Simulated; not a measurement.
# SnGe monolayer: modes against uniaxial strain along the armchair direction, normal to a, with the width clamped

Wanted: the shifts of the zone-centre modes of SnGe monolayer with strain.

Method: DFT PBEsol, scalar-relativistic, plane waves, PAW; PAW set soft_1.

## Step 1: The starting structure

The cell holds 2 atoms: 1 Ge and 1 Sn. Its edges and angles: a = 4.350 Å, b = 4.350 Å, c = 25.300 Å, α = 90.0°, β = 90.0°, γ = 120.0°. Vacuum lies along c. The height across the vacuum is the one that the program set for its solve, not the one typed.

## Step 2: Relaxation

Harmonic phonons are second derivatives at a point where the forces vanish, and they are wanted at zero stress, so atoms and cell are relaxed first. The program lengthens the typed cell of 20.0 Å along the normal to 25.3 Å, as its cut-off of the electrostatics needs, and moves no atom.

Contents of input.yaml:

```yaml
crystal:
  lattice:
    - [4.35, 0.0, 0.0]
    - [-2.175, 3.76721, 0.0]
    - [0.0, 0.0, 20.0]
  atoms:
    - { symbol: Ge, position: [0.333333, 0.666667, 0.51875] }
    - { symbol: Sn, position: [0.666667, 0.333333, 0.48125] }
  periodic: [true, true, false]
kpoints:
  mp_grid: { grid: [9, 9, 1] }
hamiltonian:
  xc: pbesol
  pseudopotentials: { kind: paw, paw: { folder: soft_1 }, xc_functional: pbe }
scf:
  occupations: { method: gaussian, width: 0.01 }
output:
  forces: true
  stress: true
  eigenvalues: true
relax:
  adjacent_minimum: "off"
  f_tol: 0.005
  max_steps: 80
  cell: { stress_2d_tol: 0.02 }
```

On the command line:

```console
dft run input.yaml --threads 4 --pin off --max-ram 16384MiB --backend cpu --events-out ev --progress --plain --runs-dir out
```

Numbers of over 12 decimals in the logs are rounded to 6 here.

The log of the run:

```text
Warning: crystal.periodic: the lattice vector that does not repeat stood 0.000° off the slab's normal, 20.000 Å along it as the deck builds it. The run solves the slab on a vector along the normal, 25.300 Å long, with every atom where it was (on the deck's vector they left 19.25 Å outside them, and the widest stretch free of ions among them is 0.75 Å). A fractional position that the run reports is one of the run's ce [...]
Warning: the atoms were moved onto the symmetric positions of the space group found under crystal.symmetry.tolerance 1.0e-5 (fractional; no operation is sought that the atoms, as they stand in a round, miss by more than twice it, and no atom is moved by as much as it), and the run uses the moved positions. Before a round's move an operation carried an atom to 4.35e-6 Å from where it should land, the largest such dist [...]
crystal.periodic: the lattice vector that does not repeat stood 0.000° off the slab's normal, 20.000 Å along it as the deck builds it. The run solves the slab on a vector along the normal, 25.300 Å long, with every atom where it was (on the deck's vector they left 19.25 Å outside them, and the widest stretch free of ions among them is 0.75 Å). A fractional position that the run reports is one of the run's cell, which [...]
Engine: dft, aarch64-unknown-linux-gnu
Pseudopotentials: kind: paw
Pseudopotential: Ge, paw, valence charge 14, recommended cutoff 420 eV (normal), soft_1/Ge.paw
Pseudopotential: Sn, paw, valence charge 14, recommended cutoff 420 eV (normal), soft_1/Sn.paw
Functional definition: PBEsol
  exchange = pbesol_x
  correlation = pbesol_c
Crystal: 2 atoms, lattice volume = 414.600 Å³
Basis set: ecut = 420 eV, 8119 PW (Γ), exchange–correlation on 60×60×360 points (8 copies of the dense FFT grid, shifted against one another)
Bands: 18, of which v1, the nominal top of the filled ones, is band 14 counted from 1 (13 counted from 0)
Symmetry: 6 space group operations
Space group: P3m1 (ITA 156), of the structure as read, at distance tolerance 7.5e-5 Å
k-points: 12 of 81 (time reversal used)
Non-local potential: Ge, projectors of the file, l = 0: 2, l = 1: 2, l = 2: 3, l = 3: 1
Non-local potential: Sn, projectors of the file, l = 0: 2, l = 1: 2, l = 2: 2, l = 3: 1
PAW form: soft (Blöchl's): semilocal exchange-correlation on the pseudo side does not see the compensation charge
PAW frozen core: Ge, regenerated for the run's functional, and the local potential with it (the file was generated under x = pbe(κ = 0.804, μ = 0.219515), c = pbe(β = 0.066725))
PAW frozen core: Sn, regenerated for the run's functional, and the local potential with it (the file was generated under x = pbe(κ = 0.804, μ = 0.219515), c = pbe(β = 0.066725))
PAW one-centre angular grid: Ge, 590 points (default); XC on 64 Gauss nodes
PAW one-centre angular grid: Sn, 590 points (default); XC on 64 Gauss nodes
Initial density: superposition of atomic densities (neutral atoms: chi_scale 0, normalization atom)
Initial wavefunctions: pseudopotential atomic-orbital guess
Functional: x = pbesol(κ = 0.804, μ = 0.123457), c = pbesol(β = 0.046)
iter 1 solved again at ethr=2.54e-3 eV; its pass at ethr=3.10e-3 eV (dr2=7.11e-1 eV) is discarded
SCF iter   1: F=—  HF=-10202.363861 eV  |F-HF|=—  |Δ(HF+E_count)|=         —  Δρ=9.90e-3  dr2=7.23e-1  ethr=2.54e-3  ⟨swp⟩=1.0  Hψ=1893  notcnv=0
preconditioner: auto → Resta (q_TF=auto, 1.741 Å⁻¹)  ε∞=1.4  [insulator: Δε(μ)=0.212 eV  Ē_g=7.991 eV  σ=0.010 eV  W_gap=1.00  n_scr=44 (ndim 8)  ℏωp=5.2 eV  f_vac=0.781  D(μ)=0.00/eV (n_scr^D=0)  ε∞_Penn≈1.4  vacuum switching on, ρ_ref=4.6e-3 e/Å³]
SCF iter   2: F=—  HF=-10202.222933 eV  |F-HF|=—  |Δ(HF+E_count)|=   1.41e-1  Δρ=5.14e-3  dr2=3.06e-1  ethr=2.54e-3  ⟨swp⟩=4.7  Hψ=452  notcnv=0
preconditioner: auto → LDOS  [insulator: Δε(μ)=0.035 eV  Ē_g=7.796 eV  σ=0.010 eV  W_gap=0.99  n_scr=44 (ndim 8)  ℏωp=5.2 eV  f_vac=0.787  D(μ)=0.25/eV (n_scr^D=2)  ε∞_Penn≈1.4  β→1.0]
SCF iter   3: F=—  HF=-10202.187899 eV  |F-HF|=—  |Δ(HF+E_count)|=   3.50e-2  Δρ=2.41e-3  dr2=1.34e-1  ethr=1.09e-3  ⟨swp⟩=4.9  Hψ=614  notcnv=0
SCF iter   4: F=—  HF=-10202.168391 eV  |F-HF|=—  |Δ(HF+E_count)|=   1.95e-2  Δρ=5.03e-4  dr2=2.62e-3  ethr=4.79e-4  ⟨swp⟩=4.0  Hψ=447  notcnv=0  defer=1
SCF iter   5: F=—  HF=-10202.167881 eV  |F-HF|=—  |Δ(HF+E_count)|=   5.11e-4  Δρ=1.49e-4  dr2=6.39e-5  ethr=9.36e-6  ⟨swp⟩=5.2  Hψ=577  notcnv=0
SCF iter   6: F=—  HF=-10202.167929 eV  |F-HF|=—  |Δ(HF+E_count)|=   4.86e-5  Δρ=4.42e-5  dr2=6.90e-6  ethr=2.28e-7  ⟨swp⟩=2.8  Hψ=457  notcnv=0
SCF iter   7: F=—  HF=-10202.167931 eV  |F-HF|=—  |Δ(HF+E_count)|=   1.34e-6  Δρ=7.03e-6  dr2=1.55e-7  ethr=2.46e-8  ⟨swp⟩=2.8  Hψ=433  notcnv=0
SCF iter   8: F=-10202.167931 eV  HF=-10202.167931 eV  |F-HF|=3.34e-8  |Δ(HF+E_count)|=   3.17e-7  Δρ=1.79e-6  dr2=1.39e-8  ethr=3.57e-10  ⟨swp⟩=11.5  Hψ=1280  notcnv=0
SCF 1 converged in 8 iterations: F = -10202.167931 eV  dr2 = 1.39e-8
  greatest PAW one-centre occupation: 0.998 electrons in one spin orbital (limit 2), on the Ge atom at site 0 (counted from 0), in its partial waves of l = 2
relax step   1: F+E_penalty+E_count = -10202.16793095 eV  Δ(F+E_penalty+E_count) = +0.000e0 eV  max|allowed force component| = 7.414e-2 eV/Å  Δτ_max = 0.0000 Å  P = -0.671 N/m  Ω = 414.600 Å³  fix = [c, alpha, beta]  reactions: c -0.000 N/m  (8 SCF iters, dr2 threshold 1.00e-7 eV, accepted)
Crystal: 2 atoms, lattice volume = 408.366 Å³
Basis set: ecut = 420 eV, 7987 PW (Γ), exchange–correlation on 60×60×360 points (8 copies of the dense FFT grid, shifted against one another)
Initial density: handed on by an earlier stage of this run
Initial wavefunctions: those handed on with the density
iter 1 solved again at ethr=2.55e-6 eV; its pass at ethr=3.10e-3 eV (dr2=7.14e-4 eV) is discarded
SCF iter   1: F=—  HF=-10202.175337 eV  |F-HF|=—  |Δ(HF+E_count)|=         —  Δρ=3.24e-4  dr2=7.29e-4  ethr=2.55e-6  ⟨swp⟩=4.2  Hψ=1793  notcnv=0
preconditioner: auto → Resta (q_TF=auto, 1.745 Å⁻¹)  ε∞=1.4  [insulator: Δε(μ)=0.225 eV  Ē_g=7.815 eV  σ=0.010 eV  W_gap=1.00  n_scr=32 (ndim 8)  ℏωp=5.2 eV  f_vac=0.796  D(μ)=0.00/eV (n_scr^D=0)  ε∞_Penn≈1.4  vacuum switching on, ρ_ref=4.4e-3 e/Å³]
SCF iter   2: F=—  HF=-10202.175238 eV  |F-HF|=—  |Δ(HF+E_count)|=   9.89e-5  Δρ=1.55e-4  dr2=3.31e-4  ethr=2.55e-6  ⟨swp⟩=2.9  Hψ=352  notcnv=0
SCF iter   3: F=—  HF=-10202.175218 eV  |F-HF|=—  |Δ(HF+E_count)|=   2.05e-5  Δρ=9.83e-5  dr2=1.44e-4  ethr=1.18e-6  ⟨swp⟩=2.8  Hψ=364  notcnv=0
SCF iter   4: F=—  HF=-10202.175229 eV  |F-HF|=—  |Δ(HF+E_count)|=   1.11e-5  Δρ=3.69e-5  dr2=7.40e-6  ethr=5.15e-7  ⟨swp⟩=2.1  Hψ=246  notcnv=0
SCF iter   5: F=—  HF=-10202.175231 eV  |F-HF|=—  |Δ(HF+E_count)|=   2.17e-6  Δρ=1.03e-5  dr2=3.27e-7  ethr=2.64e-8  ⟨swp⟩=3.1  Hψ=412  notcnv=0
SCF iter   6: F=-10202.175231 eV  HF=-10202.175231 eV  |F-HF|=1.23e-8  |Δ(HF+E_count)|=   2.15e-7  Δρ=2.47e-6  dr2=3.70e-8  ethr=7.14e-10  ⟨swp⟩=9.7  Hψ=1130  notcnv=0
SCF 2 converged in 6 iterations: F = -10202.175231 eV  dr2 = 3.70e-8
relax step   2: F+E_penalty+E_count = -10202.17523103 eV  Δ(F+E_penalty+E_count) = -7.300e-3 eV  max|allowed force component| = 2.070e-2 eV/Å  Δτ_max = 0.0080 Å  P = -0.204 N/m  Ω = 408.366 Å³  energy of the carried Pulay correction = +6.690e-5 eV  fix = [c, alpha, beta]  reactions: c -0.000 N/m  (6 SCF iters, dr2 threshold 2.00e-7 eV, accepted)
Crystal: 2 atoms, lattice volume = 404.348 Å³
Basis set: ecut = 420 eV, 7903 PW (Γ), exchange–correlation on 60×60×360 points (8 copies of the dense FFT grid, shifted against one another)
iter 1 solved again at ethr=1.90e-6 eV; its pass at ethr=3.10e-3 eV (dr2=5.32e-4 eV) is discarded
SCF iter   1: F=—  HF=-10202.176363 eV  |F-HF|=—  |Δ(HF+E_count)|=         —  Δρ=2.49e-4  dr2=6.02e-4  ethr=1.90e-6  ⟨swp⟩=4.3  Hψ=1760  notcnv=0
preconditioner: auto → Resta (q_TF=auto, 1.748 Å⁻¹)  ε∞=1.4  [insulator: Δε(μ)=0.221 eV  Ē_g=7.833 eV  σ=0.010 eV  W_gap=1.00  n_scr=32 (ndim 8)  ℏωp=5.2 eV  f_vac=0.796  D(μ)=0.00/eV (n_scr^D=0)  ε∞_Penn≈1.4  vacuum switching on, ρ_ref=4.5e-3 e/Å³]
SCF iter   2: F=—  HF=-10202.176195 eV  |F-HF|=—  |Δ(HF+E_count)|=   1.68e-4  Δρ=1.41e-4  dr2=2.25e-4  ethr=1.90e-6  ⟨swp⟩=2.3  Hψ=347  notcnv=0
SCF iter   3: F=—  HF=-10202.176181 eV  |F-HF|=—  |Δ(HF+E_count)|=   1.34e-5  Δρ=8.88e-5  dr2=2.13e-4  ethr=8.02e-7  ⟨swp⟩=3.6  Hψ=412  notcnv=0
SCF iter   4: F=—  HF=-10202.176148 eV  |F-HF|=—  |Δ(HF+E_count)|=   3.36e-5  Δρ=2.43e-5  dr2=2.02e-6  ethr=7.61e-7  ⟨swp⟩=2.1  Hψ=255  notcnv=0
SCF iter   5: F=—  HF=-10202.176171 eV  |F-HF|=—  |Δ(HF+E_count)|=   2.35e-5  Δρ=6.32e-6  dr2=1.79e-7  ethr=7.21e-9  ⟨swp⟩=3.0  Hψ=425  notcnv=0
SCF iter   6: F=-10202.176171 eV  HF=-10202.176171 eV  |F-HF|=8.69e-9  |Δ(HF+E_count)|=   7.06e-8  Δρ=2.03e-6  dr2=1.28e-8  ethr=3.22e-10  ⟨swp⟩=9.8  Hψ=1193  notcnv=0
SCF 3 converged in 6 iterations: F = -10202.176171 eV  dr2 = 1.28e-8
relax step   3: F+E_penalty+E_count = -10202.17617121 eV  Δ(F+E_penalty+E_count) = -9.402e-4 eV  max|allowed force component| = 1.634e-2 eV/Å  Δτ_max = 0.0100 Å  P = +0.033 N/m  Ω = 404.348 Å³  energy of the carried Pulay correction = +1.106e-4 eV  fix = [c, alpha, beta]  reactions: c +0.000 N/m  (6 SCF iters, dr2 threshold 9.00e-8 eV, accepted)
[...]
relax step   4: F+E_penalty+E_count = -10202.17624479 eV  Δ(F+E_penalty+E_count) = -7.358e-5 eV  max|allowed force component| = 1.079e-3 eV/Å  Δτ_max = 0.0034 Å  P = +0.002 N/m  Ω = 405.040 Å³  energy of the carried Pulay correction = +1.030e-4 eV  fix = [c, alpha, beta]  reactions: c +0.000 N/m  (5 SCF iters, dr2 threshold 1.67e-8 eV, accepted)
Initial wavefunctions: pseudopotential atomic-orbital guess (no wavefunctions were taken with the density)
iter 1 solved again at ethr=8.14e-7 eV; its pass at ethr=3.10e-3 eV (dr2=2.28e-4 eV) is discarded
SCF iter   1: F=—  HF=-10202.176199 eV  |F-HF|=—  |Δ(HF+E_count)|=         —  Δρ=5.60e-6  dr2=3.84e-8  ethr=8.14e-7  ⟨swp⟩=5.2  Hψ=2386  notcnv=0
eigensolver tolerance schedule: the retry pair's looser diagonalisation over-reported the residual by 5940.49 of it (diagonalisation noise at an unbounded share of the residual, at the tolerance the schedule requests for it); recorded, not acted on — ethr = c·dr2/N_el stays at c = 1.0e-1
preconditioner: auto → Resta (q_TF=auto, 1.748 Å⁻¹)  ε∞=1.4  [insulator: Δε(μ)=0.217 eV  Ē_g=7.824 eV  σ=0.010 eV  W_gap=1.00  n_scr=32 (ndim 8)  ℏωp=5.2 eV  f_vac=0.796  D(μ)=0.00/eV (n_scr^D=0)  ε∞_Penn≈1.4  vacuum switching on, ρ_ref=4.4e-3 e/Å³]
SCF iter   2: F=—  HF=-10202.176143 eV  |F-HF|=—  |Δ(HF+E_count)|=   5.64e-5  Δρ=3.47e-6  dr2=2.60e-8  ethr=1.37e-10  ⟨swp⟩=4.9  Hψ=696  notcnv=0
SCF iter   3: F=—  HF=-10202.176143 eV  |F-HF|=—  |Δ(HF+E_count)|=  6.44e-10  Δρ=1.48e-6  dr2=1.02e-8  ethr=9.27e-11  ⟨swp⟩=2.0  Hψ=324  notcnv=0
SCF iter   4: F=—  HF=-10202.176143 eV  |F-HF|=—  |Δ(HF+E_count)|=   3.16e-9  Δρ=7.99e-7  dr2=1.35e-8  ethr=3.65e-11  ⟨swp⟩=4.0  Hψ=427  notcnv=0
SCF iter   5: F=—  HF=-10202.176143 eV  |F-HF|=—  |Δ(HF+E_count)|=   1.90e-9  Δρ=3.16e-7  dr2=4.64e-10  ethr=3.65e-11  ⟨swp⟩=2.1  Hψ=272  notcnv=0
SCF iter   6: F=—  HF=-10202.176143 eV  |F-HF|=—  |Δ(HF+E_count)|=  6.55e-11  Δρ=5.62e-8  dr2=1.03e-11  ethr=1.66e-12  ⟨swp⟩=3.6  Hψ=466  notcnv=0
SCF iter   7: F=-10202.176143 eV  HF=-10202.176143 eV  |F-HF|=1.09e-11  |Δ(HF+E_count)|=  3.64e-11  Δρ=1.62e-8  dr2=1.38e-12  ethr=1.00e-12  ⟨swp⟩=9.5  Hψ=1336  notcnv=0
SCF 5 converged in 7 iterations: F = -10202.176143 eV  dr2 = 1.38e-12
relax step   5: F+E_penalty+E_count = -10202.17614258 eV  Δ(F+E_penalty+E_count) = +1.022e-4 eV  max|allowed force component| = 1.084e-3 eV/Å  Δτ_max = 0.0000 Å  P = +0.002 N/m  Ω = 405.040 Å³  fix = [c, alpha, beta]  reactions: c +0.000 N/m  stress off target by 1.74e-3 N/m on what of the cell is left free  SCF on the basis re-selected at this cell (its energy is not comparable with the rows above)  (7 SCF iters)
basis re-selected at this cell: Δ(F+E_penalty+E_count) = +1.022e-4 eV, ΔP = -0.000 N/m vs the last step (what re-selecting the basis moved, of the pressure what is left beyond the Pulay correction that the steps carried, after the strain that the cell walked since its last selection, with what the two solves' SCF thresholds leave and, on support functions, any second-order correction that the steps lacked; it is no m [...]
SCF converged after 7 iterations
Free energy (F): -10202.176143 eV
Harris-Foulkes:  -10202.176143 eV  (|F-HF|=1.09e-11)
Internal energy: -10202.176143 eV  (E = F + TS)
E sigma→0 (E₀):  -10202.176143 eV
Fermi energy:    -4.412114 eV
--- Per-component energies (eV) ---
  E_band       = -614.616417
  E_kinetic    = 259.449428
  E_local      = -28279.141828  (includes V_loc(G=0)·N_el)
  E_nonlocal   = 364.256738
  E_hartree    = 13897.643379
  E_xc         = -194.418477
  E_vxc        = -143.561378  (∫ρ·V_xc dr)
  E_paw        = -6265.843472  (= ΣΔE_a)
  E_vpaw       = -610.906558  (= ΣTr[D̂ρ^β])
  E_aug_tail   = 0.000310  (compensation charges beyond the density's cutoff)
  E_ewald      = 10014.675001
  E_core_change = 1.202777  (= ΣΔE_core)
  E_smearing   = -0.000000  (= −TS)
  E_closure    = 0.000000  (closes the sum)
  Σ components = -10202.176143   (vs F -10202.176143, Δ=0.00e0)
--- Forces (eV/Å), atoms counted from 1 ---
  atom   1  Ge    -0.00000000    -0.00000000     0.00108353
  atom   2  Sn    -0.00000000     0.00000000    -0.00108387
  max |Σ_I F_I| component: 3.41e-7 eV/Å
--- 2D stress c σ (N/m, compression-positive) ---
        0.001743      -0.000000       0.000000
       -0.000000       0.001743       0.000000
        0.000000       0.000000       0.000000
  P = ½ c Tr σ = 0.0017 N/m
--- Band table (eV; the first three rows and the last of 12) ---
  k-point 0: bands = [... 10 lower, -14.8334, -7.7236, -4.7237, -4.7237, -4.0297, -2.1606, -0.7525, -0.7525]
  k-point 1: bands = [... 10 lower, -14.7119, -7.8584, -5.8311, -4.9735, -2.9402, -2.1123, -0.8742, -0.3082]
  k-point 2: bands = [... 10 lower, -14.3537, -8.6726, -6.3249, -5.4679, -2.7013, -2.1617, -0.3015, 0.3111]
  k-point 11: bands = [... 10 lower, -12.4746, -11.5777, -7.7419, -4.5206, -4.3036, -0.3657, 1.1123, 1.1810]
--- Relaxed structure (4 steps of the walk, 4 accepted, 1 SCFs on fresh bases) ---
  F+E_penalty+E_count = -10202.17614258 eV   max|allowed force component| = 1.084e-3 eV/Å   (the final SCF, on the basis selected at the relaxed cell)
  cell:  # Å, volume = 405.0398 Å³
    - [4.299553, 0, 0]
    - [-2.149776, 3.723522, 0]
    - [0, 0, 25.3]
  atoms:
    - { symbol: Ge, position: [0.333333, 0.666667, 0.410026] }
    - { symbol: Sn, position: [0.666667, 0.333333, 0.380488] }
```

Run time: 16 s. Hardware: 4 threads of Arm Neoverse V1, shared host; peak memory 0.67 GiB; 58 s of CPU time.

Relaxation path:

| step | energy less that of the first step (eV) | largest force component (eV/Å) | volume (Å³) |
| --- | --- | --- | --- |
| 1 | 0.0000 | 0.0741 | 414.60 |
| 2 | -0.0073 | 0.0207 | 408.37 |
| 3 | -0.0082 | 0.0163 | 404.35 |
| 4 | -0.0083 | 0.0011 | 405.04 |
| 5* | -0.0082 | 0.0011 | 405.04 |

Relaxation steps marked * repeat the geometry before them on a plane-wave basis chosen anew for their cell, so energy and pressure can jump there.

The run keeps the 6 symmetry operations that it works with, so distortions that break them were not tested.

| cell as run | before | after | change |
| --- | --- | --- | --- |
| a (Å) | 4.350 | 4.300 | -1.2 % |
| b (Å) | 4.350 | 4.300 | -1.2 % |

Final coordinates:

```
Ge Sn
1.0
     4.29955    0.00000    0.00000
    -2.14978    3.72352    0.00000
     0.00000    0.00000   25.30000
Ge Sn
1 1
Direct
  0.33333 0.66667 0.41003
  0.66667 0.33333 0.38049
```

This step gave:

```yaml
gap_on_the_k_mesh: 0.2170 eV
area_per_atom: 8.005 Å²
```

The relaxation ends with a largest force component of 0.0011 eV/Å.

[end of part 1 of 3]

[Logs are printed without paths, hosts, clocks, repeated set-up lines and the standing remarks that a program may print on its own settings, such as how far it seeks lower states.]

[Hosts, paths, dates, database ids (printed as entryN), source tags and the programs' standing remarks are cut or masked in the printed files.]
